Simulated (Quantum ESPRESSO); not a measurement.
# OCH3 on Zr(0001), fcc start, 2x2 cell: photoemission fingerprints, part 4 of 8

Aim: how the adsorbate changes the work function, the valence spectrum and the core levels in OCH3 on Zr(0001), fcc start, 2x2 cell.

Quantum ESPRESSO 7.5; DFT, PBE, plane waves, ultrasoft GBRV pseudopotentials, scalar-relativistic.

So far, work function, upper face (eV): step 3 (the clean face: planar potential) 4.16.

**6. Self-consistent run**

First the self-consistent run; potential, DOS and bands follow from it in later steps.

scf.in reads:

```
&control
  calculation = 'scf'
  prefix = 'pes'
  outdir = './tmp'
  pseudo_dir = './pp'
  tprnfor = .true.
  tefield = .true.
  dipfield = .true.
/
&system
  ibrav = 0
  nat = 21
  ntyp = 4
  ecutwfc = 40.0
  ecutrho = 200.0
  occupations = 'smearing'
  nbnd = 129
  smearing = 'fd'
  degauss = 0.00367
  edir = 3
  emaxpos = 0.98
  eopreg = 0.04
  eamp = 0.0
/
&electrons
  conv_thr = 1.3e-07
  mixing_beta = 0.3
  electron_maxstep = 120
  mixing_mode = 'local-TF'
/
ATOMIC_SPECIES
H 1.0080 h_pbe_v1.4.uspp.F.UPF
C 12.0110 c_pbe_v1.2.uspp.F.UPF
O 15.9990 o_pbe_v1.2.uspp.F.UPF
Zr 91.2240 zr_pbe_v1.uspp.F.UPF
CELL_PARAMETERS angstrom
 6.460000090 0.000000000 0.000000000
 3.230000050 5.594521580 0.000000000
 0.000000000 0.000000000 25.704999290
ATOMIC_POSITIONS crystal
H 0.330244750 0.166197910 0.708307320
H 0.008171340 0.328564940 0.708426440
H 0.167623500 0.005705220 0.708369400
C 0.169683220 0.166242800 0.694700980
O 0.168370590 0.166641670 0.638543670
Zr -0.001438840 -0.001561550 0.592339730
Zr 0.503677040 -0.001775760 0.592243460
Zr -0.001706730 0.503322280 0.592293550
Zr 0.500132260 0.500002080 0.591788740
Zr 0.833302080 0.333333950 0.494126720
Zr 0.333318620 0.333345510 0.494112890
Zr 0.833340820 0.833330580 0.493725330
Zr 0.333332740 0.833314900 0.494119560
Zr 0.000000000 0.000000000 0.392336120
Zr 0.500000000 0.000000000 0.392336120
Zr 0.000000000 0.500000000 0.392336120
Zr 0.500000000 0.500000000 0.392336120
Zr 0.833333330 0.333333330 0.291772030
Zr 0.333333330 0.333333330 0.291772030
Zr 0.833333330 0.833333330 0.291772030
Zr 0.333333330 0.833333330 0.291772030
K_POINTS automatic
6 6 1 0 0 0
```

Started as:

```sh
$ OMP_NUM_THREADS=1 mpirun -n 4 pw.x -nk 4 -in scf.in > scf.out
```

Log:

```text
[banner, memory and clock lines left out]
Program PWSCF v.7.5 starts

          URL

     Presently no symmetry can be used with electric field

     G-vector sticks info

     bravais-lattice index     =            0
     lattice parameter (alat)  =      12.2076  a.u.
     unit-cell volume          =    6269.1646 (a.u.)^3
     number of atoms/cell      =           21
     number of atomic types    =            4
     number of electrons       =       205.00
     number of Kohn-Sham states=          129
     kinetic-energy cutoff     =      40.0000  Ry
     charge density cutoff     =     200.0000  Ry
     scf convergence threshold =      1.3E-07
     mixing beta               =       0.3000
     number of iterations used =            8  local-TF  mixing
     Exchange-correlation= SLA  PW   PBE  PBE
                           (   1   4   3   4   0   0   0)

     celldm(1)=  12.207631  celldm(2)=   0.000000  celldm(3)=   0.000000
     celldm(4)=   0.000000  celldm(5)=   0.000000  celldm(6)=   0.000000

     crystal axes: (cart. coord. in units of alat)
               a(1) = (   1.000000   0.000000   0.000000 )
               a(2) = (   0.500000   0.866025   0.000000 )
               a(3) = (   0.000000   0.000000   3.979102 )

     reciprocal axes: (cart. coord. in units 2 pi/alat)
               b(1) = (  1.000000 -0.577351  0.000000 )
               b(2) = (  0.000000  1.154701  0.000000 )
               b(3) = (  0.000000  0.000000  0.251313 )

     PseudoPot. # 1 for H  read from file:
     ./pp/h_pbe_v1.4.uspp.F.UPF
     Pseudo is Ultrasoft, Zval =  1.0
     Generated by new atomic code, or converted to UPF format
     Using radial grid of  615 points,  2 beta functions with:
                l(1) =   0
                l(2) =   0
     Q(r) pseudized with  8 coefficients,  rinner =    0.700

     PseudoPot. # 2 for C  read from file:
     ./pp/c_pbe_v1.2.uspp.F.UPF
     Pseudo is Ultrasoft + core correction, Zval =  4.0
     Generated by new atomic code, or converted to UPF format
     Using radial grid of  721 points,  4 beta functions with:
                l(1) =   0
                l(2) =   0
                l(3) =   1
                l(4) =   1
     Q(r) pseudized with  8 coefficients,  rinner =    1.100   1.100   1.100

     PseudoPot. # 3 for O  read from file:
     ./pp/o_pbe_v1.2.uspp.F.UPF
     Pseudo is Ultrasoft + core correction, Zval =  6.0
     Generated by new atomic code, or converted to UPF format
     Using radial grid of  737 points,  5 beta functions with:
                l(1) =   0
                l(2) =   0
                l(3) =   1
                l(4) =   1
                l(5) =   2
     Q(r) pseudized with  8 coefficients,  rinner =    0.900   0.900   0.900
                                                       0.900   0.900

     PseudoPot. # 4 for Zr read from file:
     ./pp/zr_pbe_v1.uspp.F.UPF
     Pseudo is Ultrasoft + core correction, Zval = 12.0
     Generated by new atomic code, or converted to UPF format
     Using radial grid of  887 points,  6 beta functions with:
                l(1) =   0
                l(2) =   0
                l(3) =   1
                l(4) =   1
                l(5) =   2
                l(6) =   2
     Q(r) pseudized with  6 coefficients,  rinner =    1.200   1.200   1.200
                                                       1.200   1.200

     atomic species   valence    mass     pseudopotential
     H                 1.00     1.00800     H ( 1.00)
     C                 4.00    12.01100     C ( 1.00)
     O                 6.00    15.99900     O ( 1.00)
     Zr               12.00    91.22400     Zr( 1.00)

     No symmetry found

   Cartesian axes

     site n.     atom                  positions (alat units)
         1        H      tau(   1) = (   0.4133437   0.1439315   2.8184271  )
         2        H      tau(   2) = (   0.1724538   0.2845455   2.8189011  )
         3        H      tau(   3) = (   0.1704761   0.0049409   2.8186741  )
         4        C      tau(   4) = (   0.2528046   0.1439704   2.7642861  )
         5        O      tau(   5) = (   0.2516914   0.1443159   2.5408304  )
         6        Zr     tau(   6) = (  -0.0022196  -0.0013523   2.3569802  )
         7        Zr     tau(   7) = (   0.5027892  -0.0015379   2.3565971  )
         8        Zr     tau(   8) = (   0.2499544   0.4358897   2.3567965  )
         9        Zr     tau(   9) = (   0.7501333   0.4330143   2.3547878  )
        10        Zr     tau(  10) = (   0.9999691   0.2886755   1.9661806  )
        11        Zr     tau(  11) = (   0.4999914   0.2886855   1.9661256  )
        12        Zr     tau(  12) = (   1.2500061   0.7216851   1.9645834  )
        13        Zr     tau(  13) = (   0.7499902   0.7216715   1.9661521  )
        14        Zr     tau(  14) = (   0.0000000   0.0000000   1.5611454  )
        15        Zr     tau(  15) = (   0.5000000   0.0000000   1.5611454  )
        16        Zr     tau(  16) = (   0.2500000   0.4330125   1.5611454  )
        17        Zr     tau(  17) = (   0.7500000   0.4330125   1.5611454  )
        18        Zr     tau(  18) = (   1.0000000   0.2886750   1.1609907  )
        19        Zr     tau(  19) = (   0.5000000   0.2886750   1.1609907  )
        20        Zr     tau(  20) = (   1.2500000   0.7216875   1.1609907  )
        21        Zr     tau(  21) = (   0.7500000   0.7216875   1.1609907  )

     number of k points=    20  Fermi-Dirac smearing, width (Ry)=  0.0037
                       cart. coord. in units 2pi/alat
        k(    1) = (   0.0000000   0.0000000   0.0000000), wk =   0.0555556
        k(    2) = (   0.0000000   0.1924502   0.0000000), wk =   0.1111111
        k(    3) = (   0.0000000   0.3849004   0.0000000), wk =   0.1111111
        k(    4) = (   0.0000000  -0.5773505   0.0000000), wk =   0.0555556
        k(    5) = (   0.1666667  -0.0962251   0.0000000), wk =   0.1111111
        k(    6) = (   0.1666667   0.0962251   0.0000000), wk =   0.1111111
        k(    7) = (   0.1666667   0.2886753   0.0000000), wk =   0.1111111
        k(    8) = (   0.1666667  -0.6735756   0.0000000), wk =   0.1111111
        k(    9) = (   0.1666667  -0.4811254   0.0000000), wk =   0.1111111
        k(   10) = (   0.1666667  -0.2886753   0.0000000), wk =   0.1111111
        k(   11) = (   0.3333333  -0.1924502   0.0000000), wk =   0.1111111
        k(   12) = (   0.3333333  -0.0000000   0.0000000), wk =   0.1111111
        k(   13) = (   0.3333333   0.1924502   0.0000000), wk =   0.1111111
        k(   14) = (   0.3333333  -0.7698007   0.0000000), wk =   0.1111111
[...]
Davidson diagonalization with overlap
     ethr =  4.14E-10,  avg # of iterations =  2.2

     negative rho (up, down):  9.675E-01 0.000E+00

     Adding external electric field

     Computed dipole along edir(3) :
        Dipole                0.4295 Ry au,          1.0918 Debye
        Dipole field          0.0009 Ry au,

        Potential amp.       -0.0803 Ry
        Total length         46.6324 bohr

     total energy              =   -1633.39530844 Ry
     estimated scf accuracy    <       0.00000042 Ry

     iteration # 29     ecut=    40.00 Ry     beta= 0.30
     Davidson diagonalization with overlap
     ethr =  2.07E-10,  avg # of iterations =  1.2

     negative rho (up, down):  9.675E-01 0.000E+00

     Adding external electric field

     Computed dipole along edir(3) :
        Dipole                0.4296 Ry au,          1.0921 Debye
        Dipole field          0.0009 Ry au,

        Potential amp.       -0.0803 Ry
        Total length         46.6324 bohr

     total energy              =   -1633.39530844 Ry
     estimated scf accuracy    <       0.00000029 Ry

     iteration # 30     ecut=    40.00 Ry     beta= 0.30
     Davidson diagonalization with overlap
     ethr =  1.40E-10,  avg # of iterations =  1.0

     negative rho (up, down):  9.676E-01 0.000E+00

     Adding external electric field

     Computed dipole along edir(3) :
        Dipole                0.4270 Ry au,          1.0852 Debye
        Dipole field          0.0009 Ry au,

        Potential amp.       -0.0798 Ry
        Total length         46.6324 bohr

     End of self-consistent calculation

          k = 0.0000 0.0000 0.0000 ( 26881 PWs)   bands (ev):

   -45.1584 -45.1306 -45.0744 -45.0742 -45.0662 -45.0488 -45.0471 -45.0038
   -44.8110 -44.7262 -44.7206 -44.7205 -44.7029 -44.6671 -44.6671 -44.6105
   -23.7347 -23.4809 -23.4793 -23.4791 -23.4601 -23.4597 -23.4377 -23.3572
   -23.3431 -23.3430 -23.3382 -23.2762 -23.2762 -23.2641 -23.0587 -23.0563
   -23.0562 -23.0236 -23.0232 -22.9865 -22.9450 -22.9450 -22.9434 -22.9320
   -22.9307 -22.9286 -22.9115 -22.7811 -22.7810 -22.7636 -22.7635 -22.7214
   -22.7211 -22.7082 -22.6498 -22.6486 -22.6486 -22.6175 -22.6174 -22.5853
   -22.5363 -22.5293 -22.5292 -22.5242 -22.4776 -22.4776 -22.3942 -22.3940
   -18.1024  -9.9060  -4.6452  -4.5550  -4.5162  -1.2903  -1.1788  -1.1488
    -0.3756   0.5257   0.9211   1.1691   1.1852   1.1855   1.2863   1.2869
     1.2903   1.5097   1.5180   1.5193   1.7507   1.7556   1.8872   2.2665
     2.2677   2.5446   2.7015   2.7020   2.9459   3.1048   3.1316   3.1348
     3.6606   3.8872   3.9355   3.9396   4.1243   4.3787   4.5469   4.5481
     4.5998   4.7352   4.7363   4.7554   4.7660   4.7661   4.8146   4.8377
     4.8378   4.9623   4.9923   4.9928   5.1959   5.1962   5.2219   5.2960
     5.2977   5.4063   5.4079   5.5722   5.6397   5.7034   5.7056   5.9272
     5.9316

          k = 0.0000 0.1925 0.0000 ( 26801 PWs)   bands (ev):

[...]
5.8257

          k = 0.0000 0.3849 0.0000 ( 26763 PWs)   bands (ev):

[...]
5.9177

          k = 0.0000-0.5774 0.0000 ( 26746 PWs)   bands (ev):

[...]
6.0263

          k = 0.1667-0.0962 0.0000 ( 26801 PWs)   bands (ev):

[...]
5.8264

          k = 0.1667 0.0962 0.0000 ( 26801 PWs)   bands (ev):

[...]
5.8257

          k = 0.1667 0.2887 0.0000 ( 26794 PWs)   bands (ev):

[...]
5.8380

          k = 0.1667-0.6736 0.0000 ( 26780 PWs)   bands (ev):

[...]
5.9741

          k = 0.1667-0.4811 0.0000 ( 26780 PWs)   bands (ev):

[...]
5.9727

          k = 0.1667-0.2887 0.0000 ( 26794 PWs)   bands (ev):

[...]
5.8375

          k = 0.3333-0.1925 0.0000 ( 26763 PWs)   bands (ev):

[...]
5.9174

          k = 0.3333-0.0000 0.0000 ( 26794 PWs)   bands (ev):

[...]
5.8378

          k = 0.3333 0.1925 0.0000 ( 26763 PWs)   bands (ev):

[...]
5.9183

          k = 0.3333-0.7698 0.0000 ( 26780 PWs)   bands (ev):

[...]
5.9727

          k = 0.3333-0.5774 0.0000 ( 26736 PWs)   bands (ev):

[...]
5.8003

          k = 0.3333-0.3849 0.0000 ( 26780 PWs)   bands (ev):

[...]
5.9734

          k =-0.5000 0.2887 0.0000 ( 26746 PWs)   bands (ev):

[...]
6.0264

          k =-0.5000 0.4811 0.0000 ( 26780 PWs)   bands (ev):

[...]
5.9733

          k =-0.5000 0.6736 0.0000 ( 26780 PWs)   bands (ev):

[...]
5.9733

          k =-0.5000-0.2887 0.0000 ( 26746 PWs)   bands (ev):

[...]
-18.0836  -9.8945  -4.6035  -4.5596  -4.5130  -1.2347  -1.0992   0.1304
     0.1712   0.8457   0.9484   1.6511   1.7700   1.8717   1.8885   1.9685
     1.9750   2.0207   2.0790   2.0860   2.1708   2.6504   2.6693   2.8675
     2.8748   2.9199   2.9496   3.0031   3.0577   3.1841   3.1950   3.2582
     3.3005   3.3185   3.3787   3.5659   3.5722   3.6480   3.7009   3.7457
     3.8585   3.9370   4.0203   4.0939   4.1060   4.1284   4.2113   4.2275
     4.5372   4.6093   4.6477   4.6699   4.7190   4.7449   4.8717   4.9671
     5.2875   5.2969   5.3019   5.3524   5.6329   5.6882   5.7327   5.8180
     6.0260

     the Fermi energy is     3.8938 ev

!    total energy              =   -1633.39530830 Ry
     estimated scf accuracy    <       0.00000007 Ry
     smearing contrib. (-TS)   =      -0.01738482 Ry
     internal energy E=F+TS    =   -1633.37792348 Ry

     The total energy is F=E-TS. E is the sum of the following terms:
     one-electron contribution =  -11247.17413452 Ry
     hartree contribution      =    5629.75348462 Ry
     xc contribution           =    -296.74098674 Ry
     ewald contribution        =    4280.78334775 Ry
     electric field correction =       0.00036542 Ry

     convergence has been achieved in  30 iterations

     negative rho (up, down):  9.676E-01 0.000E+00

     Forces acting on atoms (cartesian axes, Ry/au):

     atom    1 type  1   force =     0.01043694   -0.00160143    0.00735320
     atom    2 type  1   force =     0.00057241   -0.00002425    0.00455954
     atom    3 type  1   force =    -0.00036142   -0.00219705    0.00565244
     atom    4 type  2   force =    -0.01184844    0.00427177    0.00059863
     atom    5 type  3   force =    -0.00034786   -0.00043847    0.00662757
     atom    6 type  4   force =    -0.00236918   -0.00173384   -0.01349602
     atom    7 type  4   force =     0.00321749   -0.00152055   -0.01418272
     atom    8 type  4   force =     0.00020906    0.00323741   -0.01367188
     atom    9 type  4   force =     0.00038838    0.00000547   -0.02707105
     atom   10 type  4   force =     0.00090934   -0.00072600    0.01819482
     atom   11 type  4   force =    -0.00111309   -0.00046536    0.01801788
     atom   12 type  4   force =     0.00021958    0.00000754    0.00839842
     atom   13 type  4   force =    -0.00000497    0.00119164    0.01809233
     atom   14 type  4   force =     0.00194042    0.00110571   -0.02462122
     atom   15 type  4   force =    -0.00187491    0.00109920   -0.02472081
     atom   16 type  4   force =    -0.00000634   -0.00220829   -0.02467381
     atom   17 type  4   force =     0.00006641   -0.00000436   -0.02214832
     atom   18 type  4   force =    -0.00093012    0.00057219    0.01958167
     atom   19 type  4   force =     0.00097012    0.00052490    0.01955184
     atom   20 type  4   force =     0.00000942    0.00000140    0.01839081
     atom   21 type  4   force =    -0.00008321   -0.00109766    0.01956668

     Total force =     0.081494     Total SCF correction =     0.001678

     XML data file, charge density, pseudopotentials, collected wavefunctions

                                        0.00s GPU  (     518 calls)
```

Elapsed: 27 min, on 4 MPI ranks of Arm Neoverse V1, shared host.

Numbers from this step:

```
free energy  : -22223.4753 eV
Fermi energy : 3.894 eV
```

**7. Planar potential and vacuum level**

pp.x writes the bare plus Hartree potential and average.x takes its planar mean, whose flat part in the vacuum is the vacuum level.

pp.in reads:

```
&inputpp
  prefix = 'pes'
  outdir = './tmp'
  filplot = 'v.dat'
  plot_num = 11
/
```

average.in reads:

```
1
v.dat
1.0
400
3
3.779
```

Started as:

```sh
$ OMP_NUM_THREADS=1 pp.x -in pp.in > pp.out
$ OMP_NUM_THREADS=1 average.x < average.in > average.out
```

Log:

```text
[banner, memory and clock lines left out]
Program POST-PROC v.7.5 starts

          URL

     ./tmp/pes.save/

     IMPORTANT: XC functional enforced from input :
     Exchange-correlation= PBE
                           (   1   4   3   4   0   0   0)
     Any further DFT definition will be discarded
     Please, verify this is what you really want

     G-vector sticks info

     Check: negative core charge=   -0.000001

     negative rho (up, down):  9.676E-01 0.000E+00

     Adding external electric field

     Computed dipole along edir(3) :
        Dipole                0.4270 Ry au,          1.0852 Debye
        Dipole field          0.0009 Ry au,

        Potential amp.       -0.0798 Ry
        Total length         46.6324 bohr

     Calling punch_plot, plot_num =  11

     Adding external electric field

     Computed dipole along edir(3) :
        Dipole                0.4270 Ry au,          1.0852 Debye
        Dipole field          0.0009 Ry au,

        Potential amp.       -0.0798 Ry
        Total length         46.6324 bohr

     Writing data to file  v.dat
     Message from routine chdens:
     namelist plot not found or invalid, exiting
```

Wall time 4.5 s (1 MPI rank).

This step gave:

```yaml
work_function_upper_face: 3.060 eV
work_function_lower_face: 4.191 eV
```

The planar mean, electrostatic potential oscillates, so the rows of the table below give means over windows of 2.57 Å about each position, cut where the curve ends. Its maxima inside the range that stand out by 2 % of the span (Å: eV): 8.8: -0.0659, 11.4: -0.0748, 13.9: -0.378, 17.2: 2.07. Its minima: 7.5: -26.8, 10.1: -26.7, 12.7: -26.6, 15.2: -26.8, 18.0: -0.230.

From the Fermi level. Table of planar mean, electrostatic potential by z; means over each step:

| z (Å) | planar mean, electrostatic potential (eV) |
| --- | --- |
| 1.28 | 4.13 |
| 3.85 | 4.13 |
| 6.42 | -6.56 |
| 8.99 | -10.8 |
| 11.56 | -10.6 |
| 14.13 | -11.5 |
| 16.70 | -3.51 |
| 19.27 | 2.37 |
| 21.84 | 3.06 |
| 24.41 | 3.10 |

(Part 4 of 8 ends here.)

[Logs are printed without paths, hosts, clocks, repeated set-up lines and the standing remarks that a program may print on its own settings, such as how far it seeks lower states.]

[Hosts, paths, dates, database ids (printed as entryN), source tags and the programs' standing remarks are cut or masked in the printed files.]

[Maps of the electrostatic potential energy from the unnamed code leave out the sawtooth potential of an applied field or a dipole correction, so their vacuum need not be flat; work functions include it.]
